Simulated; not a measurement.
# Simulated STM of Pd(111)-(√3×√3)R30°-Ag surface alloy

What would an STM show on Pd(111)-(√3×√3)R30°-Ag surface alloy at several biases?

Program: an electronic-structure code. Level of theory: plane-wave DFT, PBE, built-in PAW, in the first sound run; inputs show where later runs differ. Results are calculated unless marked as measured.

**1. The starting structure**

The cell holds 12 atoms: 11 Pd and 1 Ag. Cell: a = 4.764 Å, b = 4.764 Å, c = 24.134 Å, α = 90.0°, β = 90.0°, γ = 60.0°. Vacuum lies along c.

**2. Relaxing the slab**

The structure is relaxed first, because levels and dipoles at a surface follow the positions of the outer atoms.

Input file input.yaml:

```yaml
crystal:
  lattice:
    - [4.7642575497, 0.0, 0.0]
    - [2.3821287749, 4.1259680682, 0.0]
    - [0.0, 0.0, 24.1336776414]
  atoms:
    - { symbol: Pd, position: [0.0, 0.0, 0.3522049199] }
    - { symbol: Pd, position: [0.33333333, 0.33333333, 0.3522049199] }
    - { symbol: Pd, position: [0.66666667, 0.66666667, 0.3522049199] }
    - { symbol: Pd, position: [0.0, 0.66666667, 0.4452654381] }
    - { symbol: Pd, position: [0.33333333, 0.0, 0.4452654381] }
    - { symbol: Pd, position: [0.66666667, 0.33333333, 0.4452654381] }
    - { symbol: Pd, position: [0.0, 0.33333333, 0.5383259563] }
    - { symbol: Pd, position: [0.33333333, 0.66666667, 0.5383259563] }
    - { symbol: Pd, position: [0.66666667, 0.0, 0.5383259563] }
    - { symbol: Pd, position: [0.0, 0.0, 0.6313864744] }
    - { symbol: Pd, position: [0.33333333, 0.33333333, 0.6313864744] }
    - { symbol: Ag, position: [0.66666667, 0.66666667, 0.6477950801] }
kpoints:
  mp_grid: { grid: [7, 7, 1] }
hamiltonian:
  xc: pbe
scf:
  occupations: { method: fermi_dirac, width: 0.1 }
  convergence: { dr2_threshold: 1.0e-08 }
efield:
  axis: 3
  dipole_correction: true
  ramp_position: 0.97
  ramp_width: 0.06
relax:
  f_tol: 0.015
  max_steps: 90
  constraints: [{ sites: [0, 1, 2, 3, 4, 5] }]
output:
  write_potential: true
  write_density: true
  volumetric_format: npy
```

On the command line:

```sh
> dft run input.yaml --threads 4 --pin off --max-ram 6144MiB --backend cpu --events-out ev --progress --plain --runs-dir out
```

Numbers of over 12 decimals in the logs are rounded to 6 here.

What it wrote:

```text
Engine: dft, aarch64-unknown-linux-gnu
Pseudopotentials: kind: paw
Pseudopotential: Pd, paw, valence charge 18, recommended cutoff 420 eV (normal), Pd.paw
Pseudopotential: Ag, paw, valence charge 19, recommended cutoff 420 eV (normal), Ag.paw
Functional definition: PBE
  parameter kappa = 0.804
  parameter beta = 0.066725
  exchange = pbe_x(kappa = kappa, mu = beta*pi^2/3)
  correlation = pbe_c(beta = beta)
Crystal: 12 atoms, lattice volume = 474.400 Å³
Basis set: ecut = 420 eV, 9171 PW (Γ), exchange–correlation on 64×64×324 points (8 copies of the dense FFT grid, shifted against one another)
Bands: 131, of which v1, the nominal top of the filled ones, is band 109 counted from 1 (108 counted from 0)
Symmetry: 6 space group operations
Space group: P31m (ITA 157), of the structure as read, at distance tolerance 7.8e-5 Å
k-points: 8 of 49 (time reversal used)
Non-local potential: Pd, projectors of the file, l = 0: 2, l = 1: 2, l = 2: 2, l = 3: 1
Non-local potential: Ag, projectors of the file, l = 0: 3, l = 1: 2, l = 2: 2, l = 3: 1
PAW form: soft (Blöchl's): semilocal exchange-correlation on the pseudo side does not see the compensation charge
PAW one-centre angular grid: Pd, 590 points (default); XC on 64 Gauss nodes
PAW one-centre angular grid: Ag, 590 points (default); XC on 64 Gauss nodes
Initial density: superposition of atomic densities (neutral atoms: chi_scale 0, normalization atom), corrected by the library's trained network
Initial wavefunctions: pseudopotential atomic-orbital guess
Functional: x = pbe(κ = 0.804, μ = 0.219515), c = pbe(β = 0.066725)
SCF iter   1: F=—  HF=-84289.219205 eV  |F-HF|=—  |Δ(HF+E_count)|=         —  Δρ=8.76e-3  dr2=2.28e0  ethr=1.77e-3  p=0.015 e·Å  D=5.89e-3 V/Å  ΔV_dip=-0.14 eV  dr2_dipole=6.55e-2  V_vac-E_F(+/−)=4.80/4.94 eV  ⟨swp⟩=7.4  Hψ=4449  notcnv=0  defer=62
efield: sawtooth ramp at fractional position 0.9700 (set: `efield.ramp_position`, or a place that a band, a saddle search or an elastic batch's reference lends), width 0.0600; the density the first Hamiltonian is built on has a dipole p = 0.015 e·Å; the dipole correction subtracts the counter field D = 5.89e-3 V/Å, which shifts the + side's vacuum level by -0.14 eV against the − side's; the planar-averaged density in the ramp window peaks in size at 1.9e-5 e/Å³
preconditioner: auto → LDOS  [metal: Δε(μ)=0.054 eV  Ē_g=7.208 eV  σ=0.100 eV  W_gap=0.13  n_scr=108 (ndim 8)  ℏωp=18.8 eV  f_vac=0.576  D(μ)=21.72/eV (n_scr^D=190)  β→1.0]
SCF iter   2: F=—  HF=-84289.182092 eV  |F-HF|=—  |Δ(HF+E_count)|=   3.71e-2  Δρ=5.46e-3  dr2=1.99e-1  ethr=1.05e-3  p=0.026 e·Å  D=1.01e-2 V/Å  ΔV_dip=-0.24 eV  dr2_dipole=3.67e-4  V_vac-E_F(+/−)=4.99/5.23 eV  ⟨swp⟩=2.5  Hψ=1276  notcnv=0  defer=85
SCF iter   3: F=—  HF=-84289.168607 eV  |F-HF|=—  |Δ(HF+E_count)|=   1.35e-2  Δρ=1.99e-3  dr2=1.28e-1  ethr=9.16e-5  p=0.018 e·Å  D=7.00e-3 V/Å  ΔV_dip=-0.17 eV  dr2_dipole=1.46e-3  V_vac-E_F(+/−)=4.99/5.16 eV  ⟨swp⟩=2.0  Hψ=1525  notcnv=0  defer=85
SCF iter   4: F=—  HF=-84289.163967 eV  |F-HF|=—  |Δ(HF+E_count)|=   4.64e-3  Δρ=1.05e-3  dr2=1.71e-2  ethr=5.91e-5  p=0.022 e·Å  D=8.38e-3 V/Å  ΔV_dip=-0.20 eV  dr2_dipole=3.73e-3  V_vac-E_F(+/−)=5.02/5.22 eV  ⟨swp⟩=1.2  Hψ=972  notcnv=0  defer=85
SCF iter   5: F=—  HF=-84289.163927 eV  |F-HF|=—  |Δ(HF+E_count)|=   4.02e-5  Δρ=3.97e-4  dr2=2.67e-3  ethr=7.89e-6  p=0.022 e·Å  D=8.47e-3 V/Å  ΔV_dip=-0.20 eV  dr2_dipole=6.73e-4  V_vac-E_F(+/−)=5.01/5.22 eV  ⟨swp⟩=2.0  Hψ=1395  notcnv=0  defer=85
SCF iter   6: F=—  HF=-84289.163906 eV  |F-HF|=—  |Δ(HF+E_count)|=   2.05e-5  Δρ=1.79e-4  dr2=3.13e-4  ethr=1.23e-6  p=0.023 e·Å  D=8.69e-3 V/Å  ΔV_dip=-0.21 eV  dr2_dipole=2.31e-5  V_vac-E_F(+/−)=5.01/5.22 eV  ⟨swp⟩=2.0  Hψ=1298  notcnv=0  defer=85
SCF iter   7: F=—  HF=-84289.163922 eV  |F-HF|=—  |Δ(HF+E_count)|=   1.59e-5  Δρ=9.41e-5  dr2=1.20e-4  ethr=1.44e-7  p=0.023 e·Å  D=8.70e-3 V/Å  ΔV_dip=-0.21 eV  dr2_dipole=2.06e-8  V_vac-E_F(+/−)=5.01/5.22 eV  ⟨swp⟩=1.8  Hψ=1163  notcnv=0  defer=85
SCF iter   8: F=—  HF=-84289.163934 eV  |F-HF|=—  |Δ(HF+E_count)|=   1.15e-5  Δρ=4.60e-5  dr2=2.91e-5  ethr=5.55e-8  p=0.023 e·Å  D=8.71e-3 V/Å  ΔV_dip=-0.21 eV  dr2_dipole=3.22e-7  V_vac-E_F(+/−)=5.01/5.22 eV  ⟨swp⟩=1.2  Hψ=966  notcnv=0  defer=85
SCF iter   9: F=—  HF=-84289.163842 eV  |F-HF|=—  |Δ(HF+E_count)|=   9.18e-5  Δρ=1.13e-5  dr2=1.29e-6  ethr=1.34e-8  p=0.023 e·Å  D=8.69e-3 V/Å  ΔV_dip=-0.21 eV  dr2_dipole=1.24e-7  V_vac-E_F(+/−)=5.01/5.22 eV  ⟨swp⟩=1.9  Hψ=1241  notcnv=0  defer=85
SCF iter  10: F=—  HF=-84289.164633 eV  |F-HF|=—  |Δ(HF+E_count)|=   7.91e-4  Δρ=3.69e-6  dr2=1.40e-7  ethr=5.94e-10  p=0.023 e·Å  D=8.70e-3 V/Å  ΔV_dip=-0.21 eV  dr2_dipole=2.20e-8  V_vac-E_F(+/−)=5.01/5.22 eV  ⟨swp⟩=2.0  Hψ=1558  notcnv=0  defer=81
SCF iter  11: F=—  HF=-84289.164634 eV  |F-HF|=—  |Δ(HF+E_count)|=   2.71e-7  Δρ=1.10e-6  dr2=1.27e-8  ethr=6.44e-11  p=0.023 e·Å  D=8.70e-3 V/Å  ΔV_dip=-0.21 eV  dr2_dipole=1.95e-11  V_vac-E_F(+/−)=5.01/5.22 eV  ⟨swp⟩=2.4  Hψ=1535  notcnv=0  defer=81
SCF iter  12: F=-84289.164634 eV  HF=-84289.164634 eV  |F-HF|=1.82e-8  |Δ(HF+E_count)|=   3.38e-8  Δρ=3.80e-7  dr2=1.13e-9  ethr=4.61e-12  p=0.023 e·Å  D=8.70e-3 V/Å  ΔV_dip=-0.21 eV  dr2_dipole=1.41e-12  V_vac-E_F(+/−)=5.01/5.22 eV  ⟨swp⟩=8.9  Hψ=6377  notcnv=0
SCF 1 converged in 12 iterations: F = -84289.164634 eV  dr2 = 1.13e-9
  greatest PAW one-centre occupation: 1.000 electrons in one spin orbital (limit 2), on the Ag atom at site 11 (counted from 0), in its partial waves of l = 0
relax step   1: F+E_penalty+E_count = -84289.16463382 eV  Δ(F+E_penalty+E_count) = +0.000e0 eV  max|allowed force component| = 2.718e-1 eV/Å  Δτ_max = 0.0000 Å  (12 SCF iters, accepted)
Initial density: handed on by an earlier stage of this run
Initial wavefunctions: those handed on with the density
iter 1 solved again at ethr=9.09e-5 eV; its pass at ethr=3.10e-3 eV (dr2=1.97e-1 eV) is discarded
SCF iter   1: F=—  HF=-84289.264936 eV  |F-HF|=—  |Δ(HF+E_count)|=         —  Δρ=6.78e-3  dr2=1.91e-1  ethr=9.09e-5  p=0.023 e·Å  D=8.70e-3 V/Å  ΔV_dip=-0.21 eV  dr2_dipole=8.28e-4  V_vac-E_F(+/−)=5.03/5.24 eV  ⟨swp⟩=1.9  Hψ=4023  notcnv=0  defer=78
[...]
SCF iter   8: F=—  HF=-84289.220605 eV  |F-HF|=—  |Δ(HF+E_count)|=   1.44e-7  Δρ=3.28e-6  dr2=2.09e-7  ethr=4.11e-10  p=0.020 e·Å  D=7.51e-3 V/Å  ΔV_dip=-0.18 eV  dr2_dipole=3.89e-8  V_vac-E_F(+/−)=5.05/5.23 eV  ⟨swp⟩=2.0  Hψ=1376  notcnv=0  defer=82
SCF iter   9: F=—  HF=-84289.220605 eV  |F-HF|=—  |Δ(HF+E_count)|=   7.64e-8  Δρ=1.60e-6  dr2=3.23e-8  ethr=9.63e-11  p=0.020 e·Å  D=7.51e-3 V/Å  ΔV_dip=-0.18 eV  dr2_dipole=6.77e-9  V_vac-E_F(+/−)=5.05/5.23 eV  ⟨swp⟩=1.5  Hψ=1019  notcnv=0  defer=82
SCF iter  10: F=-84289.220605 eV  HF=-84289.220605 eV  |F-HF|=6.20e-9  |Δ(HF+E_count)|=   1.54e-8  Δρ=5.37e-7  dr2=2.70e-9  ethr=4.61e-12  p=0.020 e·Å  D=7.51e-3 V/Å  ΔV_dip=-0.18 eV  dr2_dipole=2.60e-10  V_vac-E_F(+/−)=5.05/5.23 eV  ⟨swp⟩=8.8  Hψ=6315  notcnv=0
SCF 3 converged in 10 iterations: F = -84289.220605 eV  dr2 = 2.70e-9
relax step   3: F+E_penalty+E_count = -84289.22060502 eV  Δ(F+E_penalty+E_count) = -5.589e-3 eV  max|allowed force component| = 2.541e-2 eV/Å  Δτ_max = 0.0221 Å  (10 SCF iters, accepted)
SCF iter   1: F=—  HF=-84289.220327 eV  |F-HF|=—  |Δ(HF+E_count)|=         —  Δρ=3.39e-4  dr2=1.07e-3  ethr=4.77e-6  p=0.020 e·Å  D=7.51e-3 V/Å  ΔV_dip=-0.18 eV  dr2_dipole=2.01e-4  V_vac-E_F(+/−)=5.05/5.23 eV  ⟨swp⟩=2.6  Hψ=1858  notcnv=0  defer=82
efield: sawtooth ramp at fractional position 0.9700 (set: `efield.ramp_position`, or a place that a band, a saddle search or an elastic batch's reference lends), width 0.0600; the density the first Hamiltonian is built on has a dipole p = 0.020 e·Å; the dipole correction subtracts the counter field D = 7.51e-3 V/Å, which shifts the + side's vacuum level by -0.18 eV against the − side's; the planar-averaged density in the ramp window peaks in size at 1.7e-6 e/Å³
preconditioner: auto → LDOS  [metal: Δε(μ)=0.041 eV  Ē_g=7.281 eV  σ=0.100 eV  W_gap=0.10  n_scr=108 (ndim 8)  ℏωp=18.8 eV  f_vac=0.576  D(μ)=22.52/eV (n_scr^D=190)  β→1.0]
SCF iter   2: F=—  HF=-84289.220260 eV  |F-HF|=—  |Δ(HF+E_count)|=   6.71e-5  Δρ=2.28e-4  dr2=3.20e-4  ethr=4.95e-7  p=0.020 e·Å  D=7.48e-3 V/Å  ΔV_dip=-0.18 eV  dr2_dipole=8.77e-6  V_vac-E_F(+/−)=5.05/5.23 eV  ⟨swp⟩=2.0  Hψ=1999  notcnv=0  defer=82
SCF iter   3: F=—  HF=-84289.220183 eV  |F-HF|=—  |Δ(HF+E_count)|=   7.70e-5  Δρ=6.98e-5  dr2=7.97e-5  ethr=1.48e-7  p=0.019 e·Å  D=7.41e-3 V/Å  ΔV_dip=-0.18 eV  dr2_dipole=1.02e-5  V_vac-E_F(+/−)=5.05/5.23 eV  ⟨swp⟩=3.0  Hψ=1853  notcnv=0  defer=82
SCF iter   4: F=—  HF=-84289.220129 eV  |F-HF|=—  |Δ(HF+E_count)|=   5.46e-5  Δρ=3.06e-5  dr2=9.20e-6  ethr=3.67e-8  p=0.019 e·Å  D=7.43e-3 V/Å  ΔV_dip=-0.18 eV  dr2_dipole=1.71e-6  V_vac-E_F(+/−)=5.05/5.23 eV  ⟨swp⟩=2.0  Hψ=1463  notcnv=0  defer=82
SCF iter   5: F=—  HF=-84289.220902 eV  |F-HF|=—  |Δ(HF+E_count)|=   7.74e-4  Δρ=8.27e-6  dr2=8.36e-7  ethr=4.24e-9  p=0.019 e·Å  D=7.41e-3 V/Å  ΔV_dip=-0.18 eV  dr2_dipole=1.43e-7  V_vac-E_F(+/−)=5.05/5.23 eV  ⟨swp⟩=2.0  Hψ=1462  notcnv=0  defer=82
SCF iter   6: F=—  HF=-84289.220903 eV  |F-HF|=—  |Δ(HF+E_count)|=   4.94e-7  Δρ=3.56e-6  dr2=9.80e-8  ethr=3.85e-10  p=0.019 e·Å  D=7.41e-3 V/Å  ΔV_dip=-0.18 eV  dr2_dipole=7.96e-10  V_vac-E_F(+/−)=5.05/5.23 eV  ⟨swp⟩=2.0  Hψ=1431  notcnv=0  defer=82
SCF iter   7: F=—  HF=-84289.220903 eV  |F-HF|=—  |Δ(HF+E_count)|=   9.33e-8  Δρ=1.40e-6  dr2=3.11e-8  ethr=4.52e-11  p=0.019 e·Å  D=7.41e-3 V/Å  ΔV_dip=-0.18 eV  dr2_dipole=4.29e-10  V_vac-E_F(+/−)=5.05/5.23 eV  ⟨swp⟩=1.9  Hψ=1331  notcnv=0  defer=82
SCF iter   8: F=-84289.220903 eV  HF=-84289.220903 eV  |F-HF|=2.04e-9  |Δ(HF+E_count)|=   2.87e-8  Δρ=6.65e-7  dr2=8.21e-9  ethr=4.61e-12  p=0.019 e·Å  D=7.41e-3 V/Å  ΔV_dip=-0.18 eV  dr2_dipole=6.41e-11  V_vac-E_F(+/−)=5.05/5.23 eV  ⟨swp⟩=8.2  Hψ=6193  notcnv=0
SCF 4 converged in 8 iterations: F = -84289.220903 eV  dr2 = 8.21e-9
relax step   4: F+E_penalty+E_count = -84289.22090303 eV  Δ(F+E_penalty+E_count) = -2.980e-4 eV  max|allowed force component| = 5.684e-3 eV/Å  Δτ_max = 0.0103 Å  (8 SCF iters, accepted)
NSCF: frozen V_eff on 8 k-points
the band table was solved once a step of the walk had ended and its energy, with any forces and stress, was formed, with the checks that follow a solve (5528 applications of the Hamiltonian). They found nothing against the state; the energy, forces and stress were not computed again (output.eigenvalues in the input reference)
SCF converged after 8 iterations
Free energy (F): -84289.220903 eV
Harris-Foulkes:  -84289.220903 eV  (|F-HF|=2.04e-9)
Internal energy: -84288.498444 eV  (E = F + TS)
E sigma→0 (E₀):  -84288.859673 eV
Entropy (-TS):   -0.722459 eV (-60.205 meV/atom)
Fermi energy:    4.180024 eV
Dipole field:    D = 0.007419 V/Å  (p = 0.019450 e·Å, saw-weighted, corrected)
Work function:   Φ+ = 5.0526 eV   Φ− = 5.2316 eV
Levels:          The Fermi level and band energies are counted from a zero that moves with the ramp; work functions are not
--- Per-component energies (eV) ---
  E_band       = -5016.127227
  E_kinetic    = 6177.487728
  E_local      = -364154.380362  (includes V_loc(G=0)·N_el)
  E_nonlocal   = 2473.046560
  E_hartree    = 178541.765409
  E_xc         = -2035.400869
  E_vxc        = -2555.719569  (∫ρ·V_xc dr)
  E_paw        = -45157.769929  (= ΣΔE_a)
  E_vpaw       = -4040.324538  (= ΣTr[D̂ρ^β])
  E_aug_tail   = 0.002736  (compensation charges beyond the density's cutoff)
  E_efield     = 0.000072  (sawtooth field / dipole correction)
  E_vefield    = 0.203761  (∫n·V_field dr)
  E_ewald      = 139866.750210
  E_smearing   = -0.722459  (= −TS)
  E_closure    = 0.000000  (closes the sum)
  Σ components = -84289.220903   (vs F -84289.220903, Δ=0.00e0)
--- Forces (eV/Å), atoms counted from 1 ---
  atom   1  Pd    -0.00000000    -0.00000000    -0.33671156
  atom   2  Pd    -0.00000000     0.00000000    -0.33671156
  atom   3  Pd    -0.00000000     0.00000000    -0.33133965
  atom   4  Pd     0.00412005    -0.00000000     0.33484668
  atom   5  Pd    -0.00206003     0.00356807     0.33484668
  atom   6  Pd    -0.00206003    -0.00356807     0.33484668
  atom   7  Pd     0.00130686    -0.00226354     0.00146383
  atom   8  Pd    -0.00261371     0.00000000     0.00146383
  atom   9  Pd     0.00130686     0.00226354     0.00146383
  atom  10  Pd     0.00000000    -0.00000000     0.00075734
  atom  11  Pd    -0.00000000     0.00000000     0.00075734
  atom  12  Ag    -0.00000000     0.00000000    -0.00568362
  max |Σ_I F_I| component: 1.77e-7 eV/Å
--- Band table (eV; the first three rows and the last of 8) ---
  k-point 0: bands = [... 105 lower, 3.9107, 3.9197, 3.9468, 3.9468, 4.0626, 4.0626, 4.4198, 5.4371, ... 18 higher]
  k-point 1: bands = [... 105 lower, 3.9115, 3.9462, 3.9829, 4.0355, 4.1126, 4.2019, 5.0014, 6.1624, ... 18 higher]
  k-point 2: bands = [... 105 lower, 3.9615, 4.0159, 4.1024, 4.2270, 4.3042, 4.3317, 5.9403, 6.1646, ... 18 higher]
  k-point 7: bands = [... 105 lower, 3.8468, 3.8796, 4.0546, 4.0745, 4.1821, 4.2580, 4.2822, 4.6235, ... 18 higher]
--- Relaxed structure (4 steps of the walk, 4 accepted, 0 SCFs on fresh bases) ---
  F+E_penalty+E_count = -84289.22090303 eV   max|allowed force component| = 5.684e-3 eV/Å
  atoms:
    - { symbol: Pd, position: [0.0, 0.0, 0.352205] }
    - { symbol: Pd, position: [0.333333, 0.333333, 0.352205] }
    - { symbol: Pd, position: [0.666667, 0.666667, 0.352205] }
    - { symbol: Pd, position: [1.6666666935449825e-9, 0.666667, 0.445265] }
    - { symbol: Pd, position: [0.333333, 1.6666666750412651e-9, 0.445265] }
    - { symbol: Pd, position: [0.666667, 0.333333, 0.445265] }
    - { symbol: Pd, position: [-0.00220437, 0.335538, 0.540740] }
    - { symbol: Pd, position: [0.335538, 0.666667, 0.540740] }
    - { symbol: Pd, position: [0.666667, -0.00220437, 0.540740] }
    - { symbol: Pd, position: [0, 0, 0.635132] }
    - { symbol: Pd, position: [0.333333, 0.333333, 0.635132] }
    - { symbol: Ag, position: [0.666667, 0.666667, 0.643930] }
```

It took 48 s on 4 threads of Arm Neoverse V2, shared host; peak memory 1.6 GiB.

Step by step:

```
step  energy less that of the first step (eV)  largest force component (eV/Å)
   1                                   0.0000                          0.2718
   2                                  -0.0504                          0.1471
   3                                  -0.0560                          0.0254
   4                                  -0.0563                          0.0057
```

The run keeps the 6 symmetry operations that it works with, so distortions that break them were not tested.

The atoms that moved most (Å):

```
atom      dx      dy      dz  length
Ag12   0.000   0.000  -0.093   0.093
Pd11   0.000   0.000   0.090   0.090
Pd10   0.000   0.000   0.090   0.090
 Pd8   0.011   0.000   0.058   0.059
 Pd9  -0.005  -0.009   0.058   0.059
 Pd7  -0.005   0.009   0.058   0.059
```

Numbers from this step:

| Property | Result |
| --- | --- |
| energy at zero smearing | -84288.8597 eV |
| work function, upper face | 5.053 eV |
| work function, lower face | 5.232 eV |
| dipole along the normal | 0.01945 e·Å |
| step between the vacuum levels | -0.1790 eV |

The relaxation took 4 steps and lowered the energy by 0.056 eV; the largest force on the free atoms ends at 0.0057 eV/Å.

The work function of the upper face is 5.05 eV.

[end of part 1 of 3]

[Logs are printed without paths, hosts, clocks, repeated set-up lines and the standing remarks that a program may print on its own settings, such as how far it seeks lower states.]

[Hosts, paths, dates, database ids (printed as entryN), source tags and the programs' standing remarks are cut or masked in the printed files.]
